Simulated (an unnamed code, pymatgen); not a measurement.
# Simulating diffraction from Li₂H₂Os

Wanted: positions, intensities and indices of the lines of Li2H2Os. A made-up structure: cell and coordinates come from a PBEsol relaxation of a made-up starting structure.

Library: pymatgen 2026.9.24; kinematic powder neutron diffraction, constant wavelength, bound coherent scattering lengths of natural elements, Lorentz factor 1/(sin² θ cos θ), nuclear scattering alone.

## Run 1: neutrons of λ = 1.622 Å

File run.py:

```python
from pymatgen.analysis.diffraction.neutron import NDCalculator
from pymatgen.core import Lattice, Structure

s = Structure.from_spacegroup(
    "Immm", Lattice.orthorhombic(2.6125, 3.07869, 10.78686),
    ["Os", "Li", "H"],
    [[0, 0, 0],
     [0.5, 0.5, 0.8452],
     [0.5, 0.5, 0.66184]], tol=1e-3)
print(s.composition.formula, "|", len(s), "sites | density %.3f g/cm^3" % s.density)
calc = NDCalculator(wavelength=1.622)
pat = calc.get_pattern(s, two_theta_range=(0, 80))
rows = sorted(zip(pat.y, pat.x, pat.d_hkls, pat.hkls), key=lambda r: -r[0])[:25]
print("the strongest lines\n     I   2theta       d  hkl")
for i, tt, d, hkls in rows:
    print("%6.1f %8.3f %7.4f  " % (i, tt, d) + " ".join("(" + " ".join(map(str, h["hkl"])) + ")x%d" % h["multiplicity"] for h in hkls))
```

```console
$ python run.py
```

```text
Li4 H4 Os2 | 10 sites | density 7.890 g/cm^3
the strongest lines
     I   2theta       d  hkl
 100.0   17.297  5.3934  (0 0 2)x2
  54.9   60.817  1.6022  (1 1 4)x8
  52.7   51.445  1.8686  (1 1 2)x8
  35.2   35.004  2.6967  (0 0 4)x2
  34.7   40.583  2.3386  (0 1 3)x4
  28.8   45.129  2.1135  (1 0 3)x4
  20.7   74.694  1.3369  (0 2 4)x4
  20.6   31.798  2.9605  (0 1 1)x4
  17.8   66.444  1.4802  (0 2 2)x4
  15.4   37.254  2.5391  (1 0 1)x4
  14.2   79.406  1.2695  (2 0 2)x4
  10.0   76.065  1.3163  (1 2 1)x8
   7.3   54.649  1.7668  (0 1 5)x4
   6.6   58.356  1.6635  (1 0 5)x4
   5.4   72.106  1.3780  (0 1 7)x4
   5.1   75.327  1.3273  (1 0 7)x4
   5.1   73.951  1.3484  (0 0 8)x2
   0.0   48.050  1.9920  (1 1 0)x4
   0.0   63.585  1.5393  (0 2 0)x2
   0.0   76.758  1.3062  (2 0 0)x2
```

It took 1.1 s on 4 threads of Arm Neoverse V2 (shared host), peak memory 0.18 GiB.

20 lines are printed; the strongest is 002 at 17.30° (d = 5.393 Å).

## Run 2: neutrons of λ = 1.622 Å (absorption by Ir left out)

Changes to run.py:

```diff
@@ -6 +6 @@
-    ["Os", "Li", "H"],
+    [{"Os": 0.6, "Ir": 0.4}, "Li", "H"],
```

```console
$ python run.py
```

```text
Li4 H4 Ir0.8 Os1.2 | 10 sites | density 7.921 g/cm^3
the strongest lines
     I   2theta       d  hkl
 100.0   17.297  5.3934  (0 0 2)x2
  55.0   60.817  1.6022  (1 1 4)x8
  52.7   51.445  1.8686  (1 1 2)x8
  35.2   35.004  2.6967  (0 0 4)x2
  34.7   40.583  2.3386  (0 1 3)x4
  28.8   45.129  2.1135  (1 0 3)x4
  20.8   74.694  1.3369  (0 2 4)x4
  20.6   31.798  2.9605  (0 1 1)x4
  17.8   66.444  1.4802  (0 2 2)x4
  15.3   37.254  2.5391  (1 0 1)x4
  14.2   79.406  1.2695  (2 0 2)x4
   9.9   76.065  1.3163  (1 2 1)x8
   7.3   54.649  1.7668  (0 1 5)x4
   6.6   58.356  1.6635  (1 0 5)x4
   5.4   72.106  1.3780  (0 1 7)x4
   5.1   75.327  1.3273  (1 0 7)x4
   5.1   73.951  1.3484  (0 0 8)x2
   0.0   48.050  1.9920  (1 1 0)x4
   0.0   63.585  1.5393  (0 2 0)x2
   0.0   76.758  1.3062  (2 0 0)x2
   0.0   74.841  1.3346  (1 1 6)x8
```

Run time: 1.1 s on 4 threads of Arm Neoverse V2, with other jobs on the host, peak memory 0.18 GiB.

21 lines are printed; the strongest is 002 at 17.30° (d = 5.393 Å), with Ir in place of Os, at the fixed cell, x = 0.4.

**Reading.** The cell of run 1 is orthorhombic, Immm. All indices obey h+k+l=2n, so the lattice is body-centred (I). The space group sets no further condition on zones or rows. Absences alone leave I222, I2_12_12_1, I2mm, Im2m, Imm2 and Immm; intensities must choose among them.

[Logs are printed without paths, hosts, clocks, repeated set-up lines and the standing remarks that a program may print on its own settings, such as how far it seeks lower states.]

[A formula made up here can match a known compound.]
